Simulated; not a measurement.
## Simulated STM of Pd(111)-c(4x2)-Ce surface alloy

Wanted: filled- and empty-state images of Pd(111)-c(4x2)-Ce surface alloy.

Program: an electronic-structure code. Level of theory: plane-wave DFT, PBE-D3(BJ), built-in PAW, in the first sound run; inputs show where later runs differ. Results are calculated unless marked as measured.

**1. Set-up**

The cell holds 16 atoms: 15 Pd and 1 Ce. Cell: a = 5.501 Å, b = 4.764 Å, c = 25.078 Å, α = 90.0°, β = 90.0°, γ = 90.0°. Vacuum lies along c.

**2. Relaxing the slab**

The structure is relaxed first, because levels and dipoles at a surface follow the positions of the outer atoms.

input.yaml

```yaml
crystal:
  lattice:
    - [5.5012907576, 0.0, 0.0]
    - [0.0, 4.7642575497, 0.0]
    - [0.0, 0.0, 25.0776776414]
  atoms:
    - { symbol: Pd, position: [0.0, 0.0, 0.3389468563] }
    - { symbol: Pd, position: [0.25, 0.5, 0.3389468563] }
    - { symbol: Pd, position: [0.5, 0.0, 0.3389468563] }
    - { symbol: Pd, position: [0.75, 0.5, 0.3389468563] }
    - { symbol: Pd, position: [0.0, 0.66666667, 0.4285042938] }
    - { symbol: Pd, position: [0.25, 0.16666667, 0.4285042938] }
    - { symbol: Pd, position: [0.5, 0.66666667, 0.4285042938] }
    - { symbol: Pd, position: [0.75, 0.16666667, 0.4285042938] }
    - { symbol: Pd, position: [0.0, 0.33333333, 0.5180617312] }
    - { symbol: Pd, position: [0.25, 0.83333333, 0.5180617312] }
    - { symbol: Pd, position: [0.5, 0.33333333, 0.5180617312] }
    - { symbol: Pd, position: [0.75, 0.83333333, 0.5180617312] }
    - { symbol: Pd, position: [0.0, 0.0, 0.6076191687] }
    - { symbol: Pd, position: [0.25, 0.5, 0.6076191687] }
    - { symbol: Pd, position: [0.5, 0.0, 0.6076191687] }
    - { symbol: Ce, position: [0.75, 0.5, 0.6610531437] }
kpoints:
  mp_grid: { grid: [5, 6, 1] }
hamiltonian:
  xc: pbe
  dispersion: d3bj
scf:
  occupations: { method: fermi_dirac, width: 0.1 }
  convergence: { dr2_threshold: 1.0e-08 }
efield:
  axis: 3
  dipole_correction: true
  ramp_position: 0.97
  ramp_width: 0.06
relax:
  f_tol: 0.015
  max_steps: 90
  constraints: [{ sites: [0, 1, 2, 3, 4, 5, 6, 7] }]
output:
  write_potential: true
  write_density: true
  volumetric_format: npy
```

Launch:

```sh
$ dft run input.yaml --threads 4 --pin off --max-ram 6144MiB --backend cpu --events-out ev --progress --plain --runs-dir out
```

Numbers of over 12 decimals in the logs are rounded to 6 here.

Output:

```text
Engine: dft, x86_64-unknown-linux-gnu
Pseudopotentials: kind: paw
Pseudopotential: Pd, paw, valence charge 18, recommended cutoff 420 eV (normal), Pd.paw
Pseudopotential: Ce, paw, valence charge 12, recommended cutoff 420 eV (normal), Ce.paw
Functional definition: PBE
  parameter kappa = 0.804
  parameter beta = 0.066725
  exchange = pbe_x(kappa = kappa, mu = beta*pi^2/3)
  correlation = pbe_c(beta = beta)
Crystal: 16 atoms, lattice volume = 657.275 Å³
Basis set: ecut = 420 eV, 12803 PW (Γ), exchange–correlation on 80×64×360 points (8 copies of the dense FFT grid, shifted against one another)
Bands: 170, of which v1, the nominal top of the filled ones, is band 141 counted from 1 (140 counted from 0)
Symmetry: 2 space group operations
Space group: Pm (ITA 6), of the structure as read, at distance tolerance 8.7e-5 Å
k-points: 12 of 30 (time reversal used)
Non-local potential: Pd, projectors of the file, l = 0: 2, l = 1: 2, l = 2: 2, l = 3: 1
Non-local potential: Ce, projectors of the file, l = 0: 3, l = 1: 2, l = 2: 2, l = 3: 3
PAW form: soft (Blöchl's): semilocal exchange-correlation on the pseudo side does not see the compensation charge
PAW one-centre angular grid: Pd, 590 points (default); XC on 64 Gauss nodes
PAW one-centre angular grid: Ce, 590 points (default); XC on 64 Gauss nodes
Initial density: superposition of atomic densities (neutral atoms: chi_scale 0, normalization atom), corrected by the library's trained network
Initial wavefunctions: pseudopotential atomic-orbital guess
Functional: x = pbe(κ = 0.804, μ = 0.219515), c = pbe(β = 0.066725)
SCF iter   1: F=—  HF=-111175.028844 eV  |F-HF|=—  |Δ(HF+E_count)|=         —  Δρ=5.75e-2  dr2=9.15e1  ethr=1.77e-3  p=0.464 e·Å  D=1.28e-1 V/Å  ΔV_dip=-3.20 eV  dr2_dipole=2.66e1  V_vac-E_F(+/−)=1.86/5.06 eV  ⟨swp⟩=7.6  Hψ=8067  notcnv=0  defer=16
efield: sawtooth ramp at fractional position 0.9700 (set: `efield.ramp_position`, or a place that a band, a saddle search or an elastic batch's reference lends), width 0.0600; the density the first Hamiltonian is built on has a dipole p = 0.464 e·Å; the dipole correction subtracts the counter field D = 1.28e-1 V/Å, which shifts the + side's vacuum level by -3.20 eV against the − side's; the planar-averaged density in the ramp window peaks in size at 2.1e-5 e/Å³
preconditioner: auto → LDOS  [metal: Δε(μ)=0.004 eV  Ē_g=4.928 eV  σ=0.100 eV  W_gap=0.01  n_scr=144 (ndim 8)  ℏωp=18.3 eV  f_vac=0.569  D(μ)=47.31/eV (n_scr^D=510)  β→1.0]
SCF iter   2: F=—  HF=-111174.745060 eV  |F-HF|=—  |Δ(HF+E_count)|=   2.84e-1  Δρ=1.62e-2  dr2=3.76e0  ethr=1.77e-3  p=0.466 e·Å  D=1.28e-1 V/Å  ΔV_dip=-3.22 eV  dr2_dipole=7.78e-1  V_vac-E_F(+/−)=2.02/5.24 eV  ⟨swp⟩=2.0  Hψ=2513  notcnv=0  defer=41
SCF iter   3: F=—  HF=-111174.734755 eV  |F-HF|=—  |Δ(HF+E_count)|=   1.03e-2  Δρ=1.81e-2  dr2=6.53e0  ethr=1.34e-3  p=0.459 e·Å  D=1.26e-1 V/Å  ΔV_dip=-3.17 eV  dr2_dipole=1.59e0  V_vac-E_F(+/−)=2.03/5.20 eV  ⟨swp⟩=2.0  Hψ=2165  notcnv=0  defer=41
SCF iter   4: F=—  HF=-111174.714888 eV  |F-HF|=—  |Δ(HF+E_count)|=   1.99e-2  Δρ=6.68e-3  dr2=7.53e-1  ethr=1.34e-3  p=0.457 e·Å  D=1.26e-1 V/Å  ΔV_dip=-3.15 eV  dr2_dipole=1.16e-1  V_vac-E_F(+/−)=2.05/5.20 eV  ⟨swp⟩=1.3  Hψ=2005  notcnv=0  defer=41
SCF iter   5: F=—  HF=-111174.699763 eV  |F-HF|=—  |Δ(HF+E_count)|=   1.51e-2  Δρ=1.50e-3  dr2=2.80e-2  ethr=2.67e-4  p=0.458 e·Å  D=1.26e-1 V/Å  ΔV_dip=-3.16 eV  dr2_dipole=4.95e-4  V_vac-E_F(+/−)=2.06/5.22 eV  ⟨swp⟩=1.0  Hψ=1999  notcnv=0  defer=41
SCF iter   6: F=—  HF=-111174.704956 eV  |F-HF|=—  |Δ(HF+E_count)|=   5.19e-3  Δρ=1.13e-3  dr2=1.00e-2  ethr=9.94e-6  p=0.458 e·Å  D=1.26e-1 V/Å  ΔV_dip=-3.16 eV  dr2_dipole=2.48e-4  V_vac-E_F(+/−)=2.06/5.22 eV  ⟨swp⟩=2.0  Hψ=3263  notcnv=0  defer=41
SCF iter   7: F=—  HF=-111174.704137 eV  |F-HF|=—  |Δ(HF+E_count)|=   8.19e-4  Δρ=5.03e-4  dr2=1.82e-3  ethr=3.56e-6  p=0.459 e·Å  D=1.26e-1 V/Å  ΔV_dip=-3.17 eV  dr2_dipole=2.98e-4  V_vac-E_F(+/−)=2.05/5.22 eV  ⟨swp⟩=2.2  Hψ=2486  notcnv=0  defer=41
SCF iter   8: F=—  HF=-111174.703922 eV  |F-HF|=—  |Δ(HF+E_count)|=   2.16e-4  Δρ=2.11e-4  dr2=1.00e-3  ethr=6.45e-7  p=0.459 e·Å  D=1.26e-1 V/Å  ΔV_dip=-3.17 eV  dr2_dipole=3.52e-4  V_vac-E_F(+/−)=2.05/5.22 eV  ⟨swp⟩=2.0  Hψ=2552  notcnv=0  defer=41
SCF iter   9: F=—  HF=-111174.703917 eV  |F-HF|=—  |Δ(HF+E_count)|=   4.68e-6  Δρ=1.51e-4  dr2=3.29e-4  ethr=3.55e-7  p=0.461 e·Å  D=1.27e-1 V/Å  ΔV_dip=-3.18 eV  dr2_dipole=6.67e-5  V_vac-E_F(+/−)=2.04/5.22 eV  ⟨swp⟩=1.6  Hψ=2250  notcnv=0  defer=41
SCF iter  10: F=—  HF=-111174.703961 eV  |F-HF|=—  |Δ(HF+E_count)|=   4.42e-5  Δρ=9.35e-5  dr2=1.05e-4  ethr=1.17e-7  p=0.461 e·Å  D=1.27e-1 V/Å  ΔV_dip=-3.18 eV  dr2_dipole=6.48e-6  V_vac-E_F(+/−)=2.04/5.22 eV  ⟨swp⟩=1.8  Hψ=2282  notcnv=0  defer=41
SCF iter  11: F=—  HF=-111174.703957 eV  |F-HF|=—  |Δ(HF+E_count)|=   4.26e-6  Δρ=4.98e-5  dr2=3.77e-5  ethr=3.71e-8  p=0.461 e·Å  D=1.27e-1 V/Å  ΔV_dip=-3.19 eV  dr2_dipole=3.73e-9  V_vac-E_F(+/−)=2.04/5.22 eV  ⟨swp⟩=1.8  Hψ=2158  notcnv=0  defer=41
SCF iter  12: F=—  HF=-111174.704017 eV  |F-HF|=—  |Δ(HF+E_count)|=   5.98e-5  Δρ=2.22e-5  dr2=1.83e-5  ethr=1.34e-8  p=0.461 e·Å  D=1.27e-1 V/Å  ΔV_dip=-3.19 eV  dr2_dipole=2.99e-6  V_vac-E_F(+/−)=2.04/5.22 eV  ⟨swp⟩=1.8  Hψ=2343  notcnv=0  defer=41
SCF iter  13: F=—  HF=-111174.704069 eV  |F-HF|=—  |Δ(HF+E_count)|=   5.28e-5  Δρ=1.28e-5  dr2=3.54e-6  ethr=6.49e-9  p=0.461 e·Å  D=1.27e-1 V/Å  ΔV_dip=-3.19 eV  dr2_dipole=4.91e-7  V_vac-E_F(+/−)=2.04/5.22 eV  ⟨swp⟩=1.3  Hψ=2073  notcnv=0  defer=41
SCF iter  14: F=—  HF=-111174.704071 eV  |F-HF|=—  |Δ(HF+E_count)|=   1.11e-6  Δρ=5.27e-6  dr2=1.73e-7  ethr=1.25e-9  p=0.461 e·Å  D=1.27e-1 V/Å  ΔV_dip=-3.19 eV  dr2_dipole=7.09e-11  V_vac-E_F(+/−)=2.04/5.22 eV  ⟨swp⟩=1.8  Hψ=2512  notcnv=0  defer=41
SCF iter  15: F=—  HF=-111174.704071 eV  |F-HF|=—  |Δ(HF+E_count)|=   3.52e-7  Δρ=2.10e-6  dr2=4.45e-8  ethr=6.13e-11  p=0.461 e·Å  D=1.27e-1 V/Å  ΔV_dip=-3.19 eV  dr2_dipole=1.08e-8  V_vac-E_F(+/−)=2.04/5.22 eV  ⟨swp⟩=2.3  Hψ=3321  notcnv=0  defer=41
SCF iter  16: F=-111174.704071 eV  HF=-111174.704071 eV  |F-HF|=1.44e-7  |Δ(HF+E_count)|=   1.85e-7  Δρ=1.03e-6  dr2=7.03e-9  ethr=3.55e-12  p=0.461 e·Å  D=1.27e-1 V/Å  ΔV_dip=-3.19 eV  dr2_dipole=1.76e-10  V_vac-E_F(+/−)=2.04/5.22 eV  ⟨swp⟩=7.6  Hψ=13951  notcnv=0
SCF 1 converged in 16 iterations: F = -111174.704071 eV  dr2 = 7.03e-9
  greatest PAW one-centre occupation: 0.999 electrons in one spin orbital (limit 2), on the Pd atom at site 1 (counted from 0), in its partial waves of l = 0
[...]
relax step   4: F+E_penalty+E_count = -111175.76225056 eV  Δ(F+E_penalty+E_count) = -2.128e-1 eV  max|allowed force component| = 8.238e-1 eV/Å  Δτ_max = 0.1950 Å  (13 SCF iters, accepted)
[...]
relax step   5: F+E_penalty+E_count = -111175.88294643 eV  Δ(F+E_penalty+E_count) = -1.207e-1 eV  max|allowed force component| = 3.806e-1 eV/Å  Δτ_max = 0.1994 Å  (13 SCF iters, accepted)
[...]
relax step   6: F+E_penalty+E_count = -111175.91776555 eV  Δ(F+E_penalty+E_count) = -3.482e-2 eV  max|allowed force component| = 5.143e-2 eV/Å  Δτ_max = 0.1838 Å  (13 SCF iters, accepted)
[...]
relax step   7: F+E_penalty+E_count = -111175.91859703 eV  Δ(F+E_penalty+E_count) = -8.315e-4 eV  max|allowed force component| = 1.619e-2 eV/Å  Δτ_max = 0.0152 Å  (10 SCF iters, accepted)
SCF iter   1: F=—  HF=-111175.918576 eV  |F-HF|=—  |Δ(HF+E_count)|=         —  Δρ=1.46e-4  dr2=1.73e-4  ethr=4.78e-7  p=0.230 e·Å  D=6.34e-2 V/Å  ΔV_dip=-1.59 eV  dr2_dipole=4.51e-7  V_vac-E_F(+/−)=3.65/5.24 eV  ⟨swp⟩=3.0  Hψ=4128  notcnv=0  defer=78
efield: sawtooth ramp at fractional position 0.9700 (set: `efield.ramp_position`, or a place that a band, a saddle search or an elastic batch's reference lends), width 0.0600; the density the first Hamiltonian is built on has a dipole p = 0.230 e·Å; the dipole correction subtracts the counter field D = 6.34e-2 V/Å, which shifts the + side's vacuum level by -1.59 eV against the − side's; the planar-averaged density in the ramp window peaks in size at 1.8e-6 e/Å³
preconditioner: auto → LDOS  [metal: Δε(μ)=0.008 eV  Ē_g=5.603 eV  σ=0.100 eV  W_gap=0.02  n_scr=144 (ndim 8)  ℏωp=18.3 eV  f_vac=0.586  D(μ)=24.05/eV (n_scr^D=170)  β→1.0]
SCF iter   2: F=—  HF=-111175.918598 eV  |F-HF|=—  |Δ(HF+E_count)|=   2.22e-5  Δρ=1.33e-4  dr2=2.46e-4  ethr=6.15e-8  p=0.231 e·Å  D=6.35e-2 V/Å  ΔV_dip=-1.59 eV  dr2_dipole=1.50e-7  V_vac-E_F(+/−)=3.65/5.24 eV  ⟨swp⟩=2.8  Hψ=4104  notcnv=0  defer=78
SCF iter   3: F=—  HF=-111175.918551 eV  |F-HF|=—  |Δ(HF+E_count)|=   4.72e-5  Δρ=2.44e-5  dr2=7.50e-6  ethr=6.15e-8  p=0.231 e·Å  D=6.35e-2 V/Å  ΔV_dip=-1.59 eV  dr2_dipole=5.31e-9  V_vac-E_F(+/−)=3.65/5.24 eV  ⟨swp⟩=2.1  Hψ=3499  notcnv=0  defer=78
SCF iter   4: F=—  HF=-111175.918616 eV  |F-HF|=—  |Δ(HF+E_count)|=   6.54e-5  Δρ=8.17e-6  dr2=7.50e-7  ethr=2.66e-9  p=0.231 e·Å  D=6.35e-2 V/Å  ΔV_dip=-1.59 eV  dr2_dipole=1.21e-8  V_vac-E_F(+/−)=3.65/5.24 eV  ⟨swp⟩=2.9  Hψ=3737  notcnv=0  defer=78
SCF iter   5: F=—  HF=-111175.918617 eV  |F-HF|=—  |Δ(HF+E_count)|=   2.18e-7  Δρ=3.95e-6  dr2=1.84e-7  ethr=2.66e-10  p=0.231 e·Å  D=6.35e-2 V/Å  ΔV_dip=-1.59 eV  dr2_dipole=2.11e-9  V_vac-E_F(+/−)=3.65/5.24 eV  ⟨swp⟩=2.1  Hψ=3212  notcnv=0  defer=78
SCF iter   6: F=—  HF=-111175.918617 eV  |F-HF|=—  |Δ(HF+E_count)|=   1.50e-7  Δρ=1.95e-6  dr2=5.31e-8  ethr=6.52e-11  p=0.231 e·Å  D=6.35e-2 V/Å  ΔV_dip=-1.59 eV  dr2_dipole=3.92e-10  V_vac-E_F(+/−)=3.65/5.24 eV  ⟨swp⟩=2.1  Hψ=3438  notcnv=0  defer=78
SCF iter   7: F=-111175.918617 eV  HF=-111175.918617 eV  |F-HF|=2.47e-8  |Δ(HF+E_count)|=   5.81e-8  Δρ=9.01e-7  dr2=8.38e-9  ethr=3.55e-12  p=0.231 e·Å  D=6.35e-2 V/Å  ΔV_dip=-1.59 eV  dr2_dipole=5.62e-12  V_vac-E_F(+/−)=3.65/5.24 eV  ⟨swp⟩=7.9  Hψ=15152  notcnv=0
SCF 8 converged in 7 iterations: F = -111175.918617 eV  dr2 = 8.38e-9
relax step   8: F+E_penalty+E_count = -111175.91861676 eV  Δ(F+E_penalty+E_count) = -1.972e-5 eV  max|allowed force component| = 1.106e-2 eV/Å  Δτ_max = 0.0048 Å  (7 SCF iters, accepted)
NSCF: frozen V_eff on 12 k-points
the band table was solved once a step of the walk had ended and its energy, with any forces and stress, was formed, with the checks that follow a solve (9018 applications of the Hamiltonian). They found nothing against the state; the energy, forces and stress were not computed again (output.eigenvalues in the input reference)
SCF converged after 7 iterations
Free energy (F): -111175.918617 eV
Harris-Foulkes:  -111175.918617 eV  (|F-HF|=2.47e-8)
Internal energy: -111175.110524 eV  (E = F + TS)
E sigma→0 (E₀):  -111175.514570 eV
Entropy (-TS):   -0.808093 eV (-50.506 meV/atom)
Fermi energy:    4.633809 eV
Dipole field:    D = 0.063506 V/Å  (p = 0.230674 e·Å, saw-weighted, corrected)
Work function:   Φ+ = 3.6455 eV   Φ− = 5.2381 eV
Levels:          The Fermi level and band energies are counted from a zero that moves with the ramp; work functions are not
--- Per-component energies (eV) ---
  E_band       = -6255.505426
  E_kinetic    = 8090.823463
  E_local      = -508085.000328  (includes V_loc(G=0)·N_el)
  E_nonlocal   = 3217.095278
  E_hartree    = 249422.672850
  E_xc         = -2753.908871
  E_vxc        = -3422.391804  (∫ρ·V_xc dr)
  E_paw        = -61736.300198  (= ΣΔE_a)
  E_vpaw       = -4914.076537  (= ΣTr[D̂ρ^β])
  E_aug_tail   = 0.003353  (compensation charges beyond the density's cutoff)
  E_efield     = 0.007325  (sawtooth field / dipole correction)
  E_vefield    = 12.697451  (∫n·V_field dr)
  E_ewald      = 200677.575450
  E_disp       = -8.078846  (pairwise vdW)
  E_smearing   = -0.808093  (= −TS)
  E_closure    = 0.000000  (closes the sum)
  Σ components = -111175.918617   (vs F -111175.918617, Δ=0.00e0)
--- Forces (eV/Å), atoms counted from 1 ---
  atom   1  Pd    -0.01178451    -0.00546950    -0.19408779
  atom   2  Pd     0.00000000    -0.02302823    -0.22829458
  atom   3  Pd     0.01178451    -0.00546950    -0.19408779
  atom   4  Pd     0.00000000     0.03334280    -0.19343679
  atom   5  Pd    -0.02995089    -0.00121835     0.22650542
  atom   6  Pd     0.00000000    -0.00748406     0.13216638
  atom   7  Pd     0.02995089    -0.00121835     0.22650542
  atom   8  Pd     0.00000000     0.00992163     0.22563039
  atom   9  Pd    -0.00045036    -0.00151107    -0.00205911
  atom  10  Pd     0.00000000    -0.00018284    -0.00024749
  atom  11  Pd     0.00045036    -0.00151107    -0.00205911
  atom  12  Pd     0.00000000     0.00090476     0.00287317
  atom  13  Pd     0.00174261    -0.00346793     0.00024099
  atom  14  Pd     0.00000000    -0.00122594     0.00007002
  atom  15  Pd    -0.00174261    -0.00346793     0.00024099
  atom  16  Ce     0.00000000     0.01106413     0.00004359
  max |Σ_I F_I| component: 2.14e-5 eV/Å
--- Band table (eV; the first three rows and the last of 12) ---
  k-point 0: bands = [... 137 lower, 4.4819, 4.6410, 4.7130, 4.7364, 4.7584, 4.9573, 4.9877, 5.0028, ... 25 higher]
  k-point 1: bands = [... 137 lower, 4.4724, 4.6014, 4.6521, 4.7242, 4.7627, 4.8654, 4.9730, 5.0197, ... 25 higher]
  k-point 2: bands = [... 137 lower, 4.4772, 4.4956, 4.5112, 4.5218, 4.5733, 4.7043, 4.7380, 5.0223, ... 25 higher]
  k-point 11: bands = [... 137 lower, 4.3954, 4.4860, 4.5001, 4.5442, 4.6264, 4.7124, 4.9203, 5.0332, ... 25 higher]
--- Relaxed structure (8 steps of the walk, 8 accepted, 0 SCFs on fresh bases) ---
  F+E_penalty+E_count = -111175.91861676 eV   max|allowed force component| = 1.106e-2 eV/Å
  atoms:
    - { symbol: Pd, position: [0.0, 0.0, 0.338947] }
    - { symbol: Pd, position: [0.25, 0.500000, 0.338947] }
    - { symbol: Pd, position: [0.5, 0.0, 0.338947] }
    - { symbol: Pd, position: [0.75, 0.500000, 0.338947] }
    - { symbol: Pd, position: [0.0, 0.66666667, 0.428504] }
    - { symbol: Pd, position: [0.25, 0.16666667, 0.428504] }
    - { symbol: Pd, position: [0.5, 0.66666667, 0.428504] }
    - { symbol: Pd, position: [0.75, 0.16666667, 0.428504] }
    - { symbol: Pd, position: [-0.00222054, 0.335728, 0.519354] }
    - { symbol: Pd, position: [0.25, 0.832999, 0.518540] }
    - { symbol: Pd, position: [0.502221, 0.335728, 0.519354] }
    - { symbol: Pd, position: [0.75, 0.832618, 0.519995] }
    - { symbol: Pd, position: [0.00137026, 0.00117952, 0.609601] }
    - { symbol: Pd, position: [0.25, 0.504280, 0.609742] }
    - { symbol: Pd, position: [0.498630, 0.00117952, 0.609601] }
    - { symbol: Ce, position: [0.75, 0.496542, 0.622373] }
```

Elapsed: 3.6 min, on 4 threads of INTEL XEON PLATINUM 8581C at 2.10GHz (Emerald Rapids), shared host; peak memory 2.7 GiB.

This run has no spin polarisation, although Ce can carry a moment.

The steps of the relaxation:

| step | energy less that of the first step (eV) | largest force component (eV/Å) |
| --- | --- | --- |
| 1 | 0.0000 | 2.3263 |
| 2 | -0.5129 | 1.7944 |
| 3 | -0.8453 | 1.2879 |
| 4 | -1.0582 | 0.8238 |
| 5 | -1.1789 | 0.3806 |
| 6 | -1.2137 | 0.0514 |
| 7 | -1.2145 | 0.0162 |
| 8 | -1.2145 | 0.0111 |

The run keeps the 2 symmetry operations that it works with, so distortions that break them were not tested.

The atoms that moved most (Å):

| atom | dx | dy | dz | length |
| --- | --- | --- | --- | --- |
| Ce16 | 0.000 | -0.016 | -0.970 | 0.970 |
| Pd14 | 0.000 | 0.020 | 0.053 | 0.057 |
| Pd15 | -0.008 | 0.006 | 0.050 | 0.051 |
| Pd13 | 0.008 | 0.006 | 0.050 | 0.051 |
| Pd12 | 0.000 | -0.003 | 0.048 | 0.049 |
| Pd9 | -0.012 | 0.011 | 0.032 | 0.036 |
| Pd11 | 0.012 | 0.011 | 0.032 | 0.036 |
| Pd10 | 0.000 | -0.002 | 0.012 | 0.012 |

Final coordinates:

```cif
data_structure
_symmetry_space_group_name_H-M 'P 1'
_symmetry_Int_Tables_number 1
_cell_length_a 5.5013
_cell_length_b 4.7643
_cell_length_c 25.0777
_cell_angle_alpha 90.000
_cell_angle_beta 90.000
_cell_angle_gamma 90.000
_cell_volume 657.28
loop_
_atom_site_label
_atom_site_type_symbol
_atom_site_fract_x
_atom_site_fract_y
_atom_site_fract_z
_atom_site_occupancy
Pd1 Pd 0.00000 0.00000 0.33895 1
Pd2 Pd 0.25000 0.50000 0.33895 1
Pd3 Pd 0.50000 0.00000 0.33895 1
Pd4 Pd 0.75000 0.50000 0.33895 1
Pd5 Pd 0.00000 0.66667 0.42850 1
Pd6 Pd 0.25000 0.16667 0.42850 1
Pd7 Pd 0.50000 0.66667 0.42850 1
Pd8 Pd 0.75000 0.16667 0.42850 1
Pd9 Pd 0.99778 0.33573 0.51935 1
Pd10 Pd 0.25000 0.83300 0.51854 1
Pd11 Pd 0.50222 0.33573 0.51935 1
Pd12 Pd 0.75000 0.83262 0.52000 1
Pd13 Pd 0.00137 0.00118 0.60960 1
Pd14 Pd 0.25000 0.50428 0.60974 1
Pd15 Pd 0.49863 0.00118 0.60960 1
Ce16 Ce 0.75000 0.49654 0.62237 1
```

This step gave:

* energy at zero smearing: -111175.5146 eV
* work function, upper face: 3.645 eV
* work function, lower face: 5.238 eV
* dipole along the normal: 0.2307 e·Å
* step between the vacuum levels: -1.593 eV

The relaxation took 8 steps and lowered the energy by 1.2 eV; the largest force on the free atoms ends at 0.011 eV/Å.

The work function of the upper face is 3.65 eV.

(Part 1 of 3 ends here.)

[Logs are printed without paths, hosts, clocks, repeated set-up lines and the standing remarks that a program may print on its own settings, such as how far it seeks lower states.]

[Hosts, paths, dates, database ids (printed as entryN), source tags and the programs' standing remarks are cut or masked in the printed files.]
